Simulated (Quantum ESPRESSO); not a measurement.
## Core-hole calculation of the K K edge in KZnF3 (Pm-3m)

What does one-electron theory with a core hole give for the K K edge of KZnF3 (Pm-3m)?

Main program and level: Quantum ESPRESSO 7.5; X-ray absorption near-edge structure, plane-wave PAW PBE, one-electron final states by a Lanczos continued fraction.

## 1. Starting point

Symmetry: Pm-3m, No. 221, cubic system. Conventional cell: a = 4.050 Å, b = 4.050 Å, c = 4.050 Å, α = 90.00°, β = 90.00°, γ = 90.00°. Nearest to Zn lie 6 F at 2.02 Å. Nearest to K lie 12 F at 2.86 Å. F has 2 Zn at 2.02 Å and 4 K at 2.86 Å nearest. Farther neighbours and most contacts between anions are not listed.

## 2. Ground state of the crystal

The ground state comes first: it tells whether the system has a gap, which decides how the excited electron is treated.

File scf.in:

```
&control
   calculation='scf', prefix='x', pseudo_dir='../pp', outdir='tmp', tprnfor=.true.
/
&system
   ibrav=0, nat=5, ntyp=3, nbnd=26
   ecutwfc=49, ecutrho=350
   occupations='smearing', smearing='mv', degauss=0.015
/
&electrons
   conv_thr=5.0e-08, electron_maxstep=120
   mixing_beta=0.5
/
ATOMIC_SPECIES
Zn 1.0 Zn.pbe-dn-kjpaw.UPF
K3 1.0 K.pbe-spn-kjpaw.UPF
F 1.0 F.pbe-n-kjpaw.UPF
CELL_PARAMETERS angstrom
  4.05000000 0.00000000 0.00000000
  0.00000000 4.05000000 0.00000000
  0.00000000 0.00000000 4.05000000
ATOMIC_POSITIONS crystal
Zn   0.50000000 0.50000000 0.50000000
K3   0.00000000 0.00000000 0.00000000
F    0.50000000 0.00000000 0.50000000
F    0.00000000 0.50000000 0.50000000
F    0.50000000 0.50000000 0.00000000
K_POINTS automatic
7 7 7 0 0 0
```

File Zn.pbe-dn-kjpaw.ld1.in:

```
&input
   title='Zn', zed=30., rel=1, iswitch=3, dft='PBE',
   config='[Ar] 4s2 4p0.3 3d9.7'
/
&inputp
   file_pseudopw='Zn.pbe-dn-kjpaw.UPF', author='',
   lpaw=.true.,
   pseudotype=3,
   lloc=-1,
   rcloc=1.9,
   which_augfun='PSQ',
   rmatch_augfun_nc=.true.,
   nlcc=.true.,
   new_core_ps=.true.,
   rcore=1.0,
   tm=.true.,
   lgipaw_reconstruction=.true., use_paw_as_gipaw=.true.
/
6
4S  1  0  2.00  0.00  1.20  2.20  0.0
4S  1  0  0.00  6.10  1.20  2.20  0.0
4P  2  1  0.30  0.00  1.20  2.20  0.0
4P  2  1  0.00  6.30  1.20  2.20  0.0
3D  3  2  9.70  0.00  1.20  1.70  0.0
3D  3  2  0.00 -0.80  1.20  1.70  0.0
```

File K.pbe-spn-kjpaw.ld1.in:

```
&input
   title='K', zed=19., rel=1, iswitch=3, dft='PBE',
   config='[Ar] 4s1 4p0 3d-1'
/
&inputp
   file_pseudopw='K.pbe-spn-kjpaw.UPF', author='',
   lpaw=.true.,
   pseudotype=3,
   lloc=-1,
   rcloc=1.5,
   which_augfun='PSQ',
   rmatch_augfun_nc=.true.,
   nlcc=.true.,
   new_core_ps=.true.,
   rcore=1.0,
   tm=.true.,
   lgipaw_reconstruction=.true., use_paw_as_gipaw=.true.
/
6
3S  1  0  2.00  0.00  1.20  1.30  0.0
4S  2  0  1.00  0.00  1.20  1.30  0.0
3P  2  1  6.00  0.00  1.40  1.60  0.0
4P  3  1  0.00  0.00  1.40  1.60  0.0
3D  3  2  0.00  0.05  1.20  1.70  0.0
3D  3  2  0.00  1.00  1.20  1.70  0.0
```

File F.pbe-n-kjpaw.ld1.in:

```
&input
   title='F', zed=9., rel=1, iswitch=3, dft='PBE',
   config='[He] 2s2 2p5'
/
&inputp
   file_pseudopw='F.pbe-n-kjpaw.UPF', author='',
   lpaw=.true.,
   pseudotype=3,
   lloc=-1,
   rcloc=0.9,
   which_augfun='PSQ',
   rmatch_augfun_nc=.true.,
   nlcc=.true.,
   new_core_ps=.true.,
   rcore=0.7,
   tm=.true.,
   lgipaw_reconstruction=.true., use_paw_as_gipaw=.true.
/
4
2S  1  0  2.00  0.00  1.00  1.30  0.0
2S  1  0  0.00  0.40  1.00  1.30  0.0
2P  2  1  5.00  0.00  0.90  1.40  0.0
2P  2  1  0.00  0.15  0.90  1.40  0.0
```

Started as:

```console
$ OMP_NUM_THREADS=1 mpirun --oversubscribe --bind-to none -np 4 pw.x -nk 4 -in scf.in > scf.out
```

Output:

```text
     [... banner and references ...]
using ibrav=0 with symmetry is DISCOURAGED, use correct ibrav instead

     G-vector sticks info
     --------------------

     Using Slab Decomposition

     bravais-lattice index     =            0
     lattice parameter (alat)  =       7.6534  a.u.
     unit-cell volume          =     448.2927 (a.u.)^3
     number of atoms/cell      =            5
     number of atomic types    =            3
     number of electrons       =        42.00
     number of Kohn-Sham states=           26
     kinetic-energy cutoff     =      49.0000  Ry
     charge density cutoff     =     350.0000  Ry
     scf convergence threshold =      5.0E-08
     mixing beta               =       0.5000
     number of iterations used =            8  plain     mixing
     Exchange-correlation= SLA  PW   PBX  PBC
                           (   1   4   3   4   0   0   0)

     celldm(1)=   7.653391  celldm(2)=   0.000000  celldm(3)=   0.000000
     celldm(4)=   0.000000  celldm(5)=   0.000000  celldm(6)=   0.000000

     crystal axes: (cart. coord. in units of alat)
               a(1) = (   1.000000   0.000000   0.000000 )
               a(2) = (   0.000000   1.000000   0.000000 )
               a(3) = (   0.000000   0.000000   1.000000 )

     reciprocal axes: (cart. coord. in units 2 pi/alat)
               b(1) = (  1.000000  0.000000  0.000000 )
               b(2) = (  0.000000  1.000000  0.000000 )
               b(3) = (  0.000000  0.000000  1.000000 )

     PseudoPot. #1 for Zn:     Pseudo is Projector augmented-wave + core cor, Zval = 12.0

     ../pp/K.pbe-spn-kjpaw.UPF
     Pseudo is Projector augmented-wave + core cor, Zval =  9.0
     Shape of augmentation charge: PSQ
     Using radial grid of 1165 points,  6 beta functions with:
                l(1) =   0
                l(2) =   0
                l(3) =   1
                l(4) =   1
                l(5) =   2
                l(6) =   2
     Q(r) pseudized with 0 coefficients

     ../pp/F.pbe-n-kjpaw.UPF
     Pseudo is Projector augmented-wave + core cor, Zval =  7.0
     Shape of augmentation charge: PSQ
     Using radial grid of 1105 points,  4 beta functions with:
                l(1) =   0
                l(2) =   0
                l(3) =   1
                l(4) =   1
     Q(r) pseudized with 0 coefficients

     atomic species   valence    mass     pseudopotential
     Zn               12.00     1.00000     Zn( 1.00)
     K3                9.00     1.00000     K ( 1.00)
     F                 7.00     1.00000     F ( 1.00)

     48 Sym. Ops., with inversion, found

   Cartesian axes

     site n.     atom                  positions (alat units)
         1        Zn     tau(   1) = (   0.5000000   0.5000000   0.5000000  )
         2        K3     tau(   2) = (   0.0000000   0.0000000   0.0000000  )
         3        F      tau(   3) = (   0.5000000   0.0000000   0.5000000  )
         4        F      tau(   4) = (   0.0000000   0.5000000   0.5000000  )
         5        F      tau(   5) = (   0.5000000   0.5000000   0.0000000  )

     number of k points=    20  Marzari-Vanderbilt smearing, width (Ry)=  0.0150
                       cart. coord. in units 2pi/alat
        k(    1) = (   0.0000000   0.0000000   0.0000000), wk =   0.0058309
        k(    2) = (   0.0000000   0.0000000   0.1428571), wk =   0.0349854
        k(    3) = (   0.0000000   0.0000000   0.2857143), wk =   0.0349854
        k(    4) = (   0.0000000   0.0000000   0.4285714), wk =   0.0349854
        k(    5) = (   0.0000000   0.1428571   0.1428571), wk =   0.0699708
[...]
k(   18) = (   0.2857143   0.2857143   0.4285714), wk =   0.1399417
        k(   19) = (   0.2857143   0.4285714   0.4285714), wk =   0.1399417
        k(   20) = (   0.4285714   0.4285714   0.4285714), wk =   0.0466472

     Dense  grid:    49509 G-vectors     FFT dimensions: (  45,  45,  45)

[...]
total energy              =    -535.13073733 Ry
     estimated scf accuracy    <       0.47155207 Ry

     iteration #  2     ecut=    49.00 Ry     beta= 0.50
     Davidson diagonalization with overlap
     ethr =  1.12E-03,  avg # of iterations =  2.2

     total energy              =    -535.26888354 Ry
     estimated scf accuracy    <       0.08650172 Ry

     iteration #  3     ecut=    49.00 Ry     beta= 0.50
     Davidson diagonalization with overlap
     ethr =  2.06E-04,  avg # of iterations =  5.2

     total energy              =    -535.28331175 Ry
     estimated scf accuracy    <       0.00487636 Ry

     iteration #  4     ecut=    49.00 Ry     beta= 0.50
     Davidson diagonalization with overlap
     ethr =  1.16E-05,  avg # of iterations =  5.8

     total energy              =    -535.28384878 Ry
     estimated scf accuracy    <       0.00058578 Ry

     iteration #  5     ecut=    49.00 Ry     beta= 0.50
     Davidson diagonalization with overlap
     ethr =  1.39E-06,  avg # of iterations =  4.0

     total energy              =    -535.28391852 Ry
     estimated scf accuracy    <       0.00002941 Ry

     iteration #  6     ecut=    49.00 Ry     beta= 0.50
     Davidson diagonalization with overlap
     ethr =  7.00E-08,  avg # of iterations =  2.2

     total energy              =    -535.28392873 Ry
     estimated scf accuracy    <       0.00000386 Ry

     iteration #  7     ecut=    49.00 Ry     beta= 0.50
     Davidson diagonalization with overlap
     ethr =  9.18E-09,  avg # of iterations =  2.1

     total energy              =    -535.28392988 Ry
     estimated scf accuracy    <       0.00000014 Ry

     iteration #  8     ecut=    49.00 Ry     beta= 0.50
     Davidson diagonalization with overlap
     ethr =  3.32E-10,  avg # of iterations =  4.2

     End of self-consistent calculation

          k = 0.0000 0.0000 0.0000 (  2553 PWs)   bands (ev):

   -22.7805 -17.3085 -16.6814 -16.6814  -6.2672  -6.2672  -6.2672   0.1524
     0.1524   0.1524   0.9194   0.9194   0.9194   1.2638   1.2638   2.2372
     2.2372   2.2372   2.4469   2.4469   2.4469   8.1048  13.0100  13.0100
    13.7217  15.3003

          k = 0.0000 0.0000 0.1429 (  2585 PWs)   bands (ev):

   -22.7763 -17.2843 -16.7038 -16.6802  -6.2669  -6.2588  -6.2588  -0.2356
     0.1635   0.1635   0.8439   0.8439   0.9202   1.2637   1.4685   2.1958
[...]
13.9162  15.3130

          k = 0.0000 0.0000 0.2857 (  2609 PWs)   bands (ev):

[...]
14.6932  15.3364

          k = 0.0000 0.0000 0.4286 (  2601 PWs)   bands (ev):

[...]
15.3504  15.3504

          k = 0.0000 0.1429 0.1429 (  2602 PWs)   bands (ev):

[...]
14.0597  15.3494

[...]
k = 0.2857 0.2857 0.4286 (  2576 PWs)   bands (ev):

[...]
15.3236  15.6511

          k = 0.2857 0.4286 0.4286 (  2581 PWs)   bands (ev):

[...]
15.1112  15.3632

          k = 0.4286 0.4286 0.4286 (  2563 PWs)   bands (ev):

   -22.7331 -16.8587 -16.8228 -16.8228  -6.4127  -6.4127  -6.3955  -1.8670
    -0.9311  -0.9311  -0.0009   0.0301   0.0301   2.3835   2.4113   2.4113
     2.7473   2.7473   2.7823   4.1923   4.1923  12.5745  12.9378  12.9378
    14.7151  16.2949

     the Fermi energy is     6.1979 ev

!    total energy              =    -535.28392995 Ry
     total all-electron energy =     -5396.157824 Ry
     estimated scf accuracy    <       0.00000002 Ry
     smearing contrib. (-TS)   =       0.00000000 Ry
     internal energy E=F+TS    =    -535.28392995 Ry

     The total energy is F=E-TS. E is the sum of the following terms:
     one-electron contribution =    -160.84593975 Ry
     hartree contribution      =     115.53263697 Ry
     xc contribution           =     -87.62476542 Ry
     ewald contribution        =    -218.00757669 Ry
     one-center paw contrib.   =    -184.33828506 Ry

     convergence has been achieved in   8 iterations

     Forces acting on atoms (cartesian axes, Ry/au):

     atom    1 type  1   force =     0.00000000    0.00000000    0.00000000
     atom    2 type  2   force =     0.00000000    0.00000000    0.00000000
     atom    3 type  3   force =     0.00000000    0.00000000    0.00000000
     atom    4 type  3   force =     0.00000000    0.00000000    0.00000000
     atom    5 type  3   force =     0.00000000    0.00000000    0.00000000

     Total force =     0.000000     Total SCF correction =     0.000000

     XML data file, charge density, pseudopotentials, collected wavefunctions

=------------------------------------------------------------------------------=
   JOB DONE.
=------------------------------------------------------------------------------=
```

Wall time 9.4 s (4 MPI ranks of Intel Xeon 6975P-C (Granite Rapids), shared host); peak memory 0.12 GiB; 35 s of CPU time.

Absorbing atoms carry a label of their own (element plus a letter or digit), as the spectrum program needs them as separate species.

The mesh shows a gap of 3.90 eV, so the hole is first treated in a charged cell, without the excited electron.

## 3. Spectrum without a core hole, K atom 2

Without a hole the spectrum is the empty density of states of the right symmetry on the absorber, weighted by matrix elements. It needs only the small cell and serves as the baseline.

The absorber has 12 F at 2.86 Å (cuboctahedral, site symmetry m-3m).

File xspectra.in:

```
&input_xspectra
   calculation='xanes_dipole', edge='K'
   prefix='x', outdir='tmp', xiabs=2, xe0=6.1535
   xonly_plot=.false., x_save_file='xanes.sav'
   xniter=3000, xcheck_conv=20, xerror=0.005
   xcoordcrys=.false., xepsilon(1)=1, xepsilon(2)=0, xepsilon(3)=0
/
&plot
   xnepoint=413, xemin=-10, xemax=45, terminator=.true., cut_occ_states=.true.
   xgamma=0.4
/
&pseudos
   filecore='../K.wfc'
/
&cut_occ
   cut_desmooth=0.1, cut_stepl=0.05, cut_stepu=0.05, cut_ierror=1e-5
/
6 6 6 0 0 0
```

Started as:

```console
$ OMP_NUM_THREADS=1 mpirun --oversubscribe --bind-to none -np 4 xspectra.x -nk 4 -in xspectra.in > xspectra.out
```

Output:

```text
     [... banner and references ...]
Reading input_file

     calculation: xanes_dipole

     xepsilon  [cartesian coordinates]:   1.000000   0.000000   0.000000

     xonly_plot: FALSE
        => complete calculation: Lanczos + spectrum plot

     filecore (core-wavefunction file): ../K.wfc

     main plot parameters:
        cut_occ_states: TRUE
        gamma_mode:  constant
        -> using xgamma [eV]:  0.40
        xemin [eV]: -10.00
        xemax [eV]:  45.00
        xnepoint:  413
        xe0 [eV]:   6.153500 (energy zero read in input file)

[...]
Results of STEP 1 successfully written in x_save_file
     x_save_file name:
     ->  xanes.sav
     x_save_file version:  2

     ... End STEP 1 ...

     ... Begin STEP 2 ...

     The spectrum is calculated using the following parameters:
        xe0 [eV]:    6.1535
        the occupied states are elimintate from the spectrum
        xemin [eV]: -10.00
        xemax [eV]:  45.00
        xnepoint:  413
        constant broadening parameter [eV]:    0.400
        Core level energy [eV]:  -3608.
         (from electron binding energy of neutral atoms in X-ray data booklet)

     Cross-section successfully written in xanes.dat

     ... End STEP 2 ...

                                END JOB XSpectra
```

Elapsed: 18 s, on 4 MPI ranks; peak memory 0.11 GiB; 68 s of CPU time.

The K K spectrum, K atom 2, no core hole (energy from the lowest empty level; intensity scaled to a mean of 1 over the first 20 eV; the points at xe0, where the cut of filled states can leave a spike, are interpolated):

| E (eV) | intensity |
| --- | --- |
| -2.0 | 0.02 |
| -1.5 | 0.02 |
| -1.0 | 0.03 |
| -0.5 | 0.03 |
| 0.0 | 0.04 |
| 0.5 | 0.05 |
| 1.0 | 0.07 |
| 1.5 | 0.10 |
| 2.0 | 0.15 |
| 2.5 | 0.20 |
| 3.0 | 0.26 |
| 3.5 | 0.25 |
| 4.0 | 0.23 |
| 4.5 | 0.23 |
| 5.0 | 0.39 |
| 5.5 | 0.62 |
| 6.0 | 0.70 |
| 6.5 | 0.74 |
| 7.0 | 0.82 |
| 7.5 | 0.80 |
| 8.0 | 0.97 |
| 8.5 | 1.15 |
| 9.0 | 1.17 |
| 9.5 | 1.27 |
| 10.0 | 1.38 |
| 10.5 | 1.88 |
| 11.0 | 2.58 |
| 11.5 | 2.91 |
| 12.0 | 2.81 |
| 12.5 | 3.05 |
| 13.0 | 2.74 |
| 13.5 | 1.94 |
| 14.0 | 1.11 |
| 14.5 | 0.69 |
| 15.0 | 0.49 |
| 15.5 | 0.40 |
| 16.0 | 0.42 |
| 16.5 | 0.46 |
| 17.0 | 0.68 |
| 17.5 | 0.99 |
| 18.0 | 1.13 |
| 18.5 | 1.40 |
| 19.0 | 1.17 |
| 19.5 | 1.15 |
| 20.0 | 0.78 |
| 20.5 | 0.65 |
| 21.0 | 0.65 |
| 21.5 | 0.74 |
| 22.0 | 0.65 |
| 22.5 | 0.54 |
| 23.0 | 0.61 |
| 23.5 | 0.80 |
| 24.0 | 0.95 |
| 24.5 | 0.96 |
| 25.0 | 1.20 |
| 25.5 | 1.15 |
| 26.0 | 0.92 |
| 26.5 | 0.89 |
| 27.0 | 0.85 |
| 27.5 | 0.72 |
| 28.0 | 0.61 |
| 28.5 | 0.54 |
| 29.0 | 0.41 |
| 29.5 | 0.47 |
| 30.0 | 0.44 |
| 30.5 | 0.47 |
| 31.0 | 0.54 |
| 31.5 | 0.63 |
| 32.0 | 0.85 |

Main maxima below 30 eV (height): 8.3 eV (1.17), 11.7 eV (2.92), 12.7 eV (3.11), 18.5 eV (1.40), 21.6 eV (0.75) and 25.2 eV (1.25). A K edge sees empty p states on the absorber.

## 4. Another broadening

The final state's lifetime shortens with energy, so measured features broaden above the edge; the saved Lanczos coefficients are redrawn with a width that grows.

File xspectra_plot.in:

```
&input_xspectra
   calculation='xanes_dipole', edge='K'
   prefix='x', outdir='tmp', xiabs=2, xe0=6.1535
   xonly_plot=.true., x_save_file='xanes.sav'
   xniter=3000, xcheck_conv=20, xerror=0.005
   xcoordcrys=.false., xepsilon(1)=1, xepsilon(2)=0, xepsilon(3)=0
/
&plot
   xnepoint=413, xemin=-10, xemax=45, terminator=.true., cut_occ_states=.true.
   gamma_mode='variable', gamma_energy(1)=4, gamma_energy(2)=25, gamma_value(1)=0.37, gamma_value(2)=2.5
/
&pseudos
   filecore='../K.wfc'
/
&cut_occ
   cut_desmooth=0.1, cut_stepl=0.05, cut_stepu=0.05, cut_ierror=1e-5
/
6 6 6 0 0 0
```

Started as:

```console
$ OMP_NUM_THREADS=1 xspectra.x -in xspectra_plot.in > xspectra_plot.out
```

Output:

```text
     [... banner and references ...]
Reading input_file
     -------------------------------------------------------------------------

     calculation: xanes_dipole

     xonly_plot: TRUE
        => only the spectrum plot

     main plot parameters:
        cut_occ_states: TRUE
        gamma_mode:  variable
        -> first, constant up to point ( 4.00, 0.37) [eV]
        -> then, linear up to point (25.00, 2.50) [eV]
        -> finally, constant up to xemax
        xemin [eV]: -10.00
        xemax [eV]:  45.00
        xnepoint:  413
[...]
xemin [eV]: -10.00
        xemax [eV]:  45.00
        xnepoint:  413
        energy-dependent broadening parameter:
         -> first, constant up to point ( 4.00, 0.37) [eV]
         -> then, linear up to point (25.00, 2.50) [eV]
         -> finally, constant up to xemax
        Core level energy [eV]:  -3608.
         (from electron binding energy of neutral atoms in X-ray data booklet)

     Cross-section successfully written in xanes.dat

     -------------------------------------------------------------------------
                                END JOB XSpectra
     -------------------------------------------------------------------------
[key lines of the parts left out:]
Fermi level [eV]:   4.2022
```

Wall time 3 s (1 MPI rank); peak memory 0.05 GiB.

With a Lorentzian half width 0.37 eV up to 4 eV, rising linearly to 2.5 eV at 25 eV (counted from xe0, 2.0 eV below the zero used here), the maxima are 11.8 eV (2.26), 18.5 eV (1.03) and 25.2 eV (0.94).

## 5. Reference energy of the supercell

The photon energy needs a difference of total energies, so the cell and mesh of the coming hole run are first run without a hole.

File scf.in:

```
&control
   calculation='scf', prefix='x', pseudo_dir='../pp', outdir='tmp', tprnfor=.true.
/
&system
   ibrav=0, nat=10, ntyp=3, nbnd=46
   ecutwfc=49, ecutrho=350
   occupations='fixed'
/
&electrons
   conv_thr=1.0e-07, electron_maxstep=120
   mixing_beta=0.5
/
ATOMIC_SPECIES
Zn 1.0 Zn.pbe-dn-kjpaw.UPF
K 1.0 K.pbe-spn-kjpaw.UPF
F 1.0 F.pbe-n-kjpaw.UPF
CELL_PARAMETERS angstrom
  4.05000000 0.00000000 4.05000000
  0.00000000 4.05000000 4.05000000
  -4.05000000 0.00000000 4.05000000
ATOMIC_POSITIONS crystal
Zn   0.25000000 0.50000000 0.75000000
Zn   0.75000000 0.50000000 0.25000000
K    0.00000000 0.00000000 0.00000000
K    0.50000000 0.00000000 0.50000000
F    0.50000000 0.00000000 0.00000000
F    0.00000000 0.00000000 0.50000000
F    0.00000000 0.50000000 0.00000000
F    0.50000000 0.50000000 0.50000000
F    0.00000000 0.50000000 0.50000000
F    0.50000000 0.50000000 0.00000000
K_POINTS automatic
5 5 5 0 0 0
```

Started as:

```console
$ OMP_NUM_THREADS=1 mpirun --oversubscribe --bind-to none -np 4 pw.x -nk 4 -in scf.in > scf.out
```

Output:

```text
     [... banner and references ...]
[banner, memory and clock lines left out]
Found identity + ( -0.5000  0.0000  0.5000) symmetry
     This is a supercell, fractional translations are disabled
     using ibrav=0 with symmetry is DISCOURAGED, use correct ibrav instead

     G-vector sticks info

     bravais-lattice index     =            0
     lattice parameter (alat)  =      10.8235  a.u.
     unit-cell volume          =     896.5854 (a.u.)^3
     number of atoms/cell      =           10
[...]
Forces acting on atoms (cartesian axes, Ry/au):

     atom    1 type  1   force =     0.00000000    0.00000000    0.00000000
     atom    2 type  1   force =     0.00000000   -0.00000000    0.00000000
     atom    3 type  2   force =     0.00000000   -0.00000000    0.00000000
[...]
atom    9 type  3   force =    -0.00000000    0.00000000   -0.00000000
     atom   10 type  3   force =    -0.00000000    0.00000000    0.00000000

     Total force =     0.000000     Total SCF correction =     0.000000

     XML data file, charge density, pseudopotentials, collected wavefunctions
[key lines of the parts left out:]
!    total energy              =   -1070.56787677 Ry
convergence has been achieved in   8 iterations
```

Wall time 17 s (4 MPI ranks); peak memory 0.21 GiB; 67 s of CPU time.

Reference energy: -146836.935 eV with the cores included.

[end of part 1 of 4]

[Banner, clock and machine lines of the logs are left out without a mark of their own.]

[Logs are printed without paths, hosts, clocks, repeated set-up lines and the standing remarks that a program may print on its own settings, such as how far it seeks lower states.]

[Hosts, paths, dates, database ids (printed as entryN), source tags and the programs' standing remarks are cut or masked in the printed files.]

[Lists of maxima count a maximum above −3 eV only where it reaches 4 % of the highest in the window and stands out from its surroundings by 2 % of it (1.5 % where it reaches 55 %); shoulders and weaker maxima are passed over, and of the rest the first, up to two pre-edge ones and the few strongest are named.]
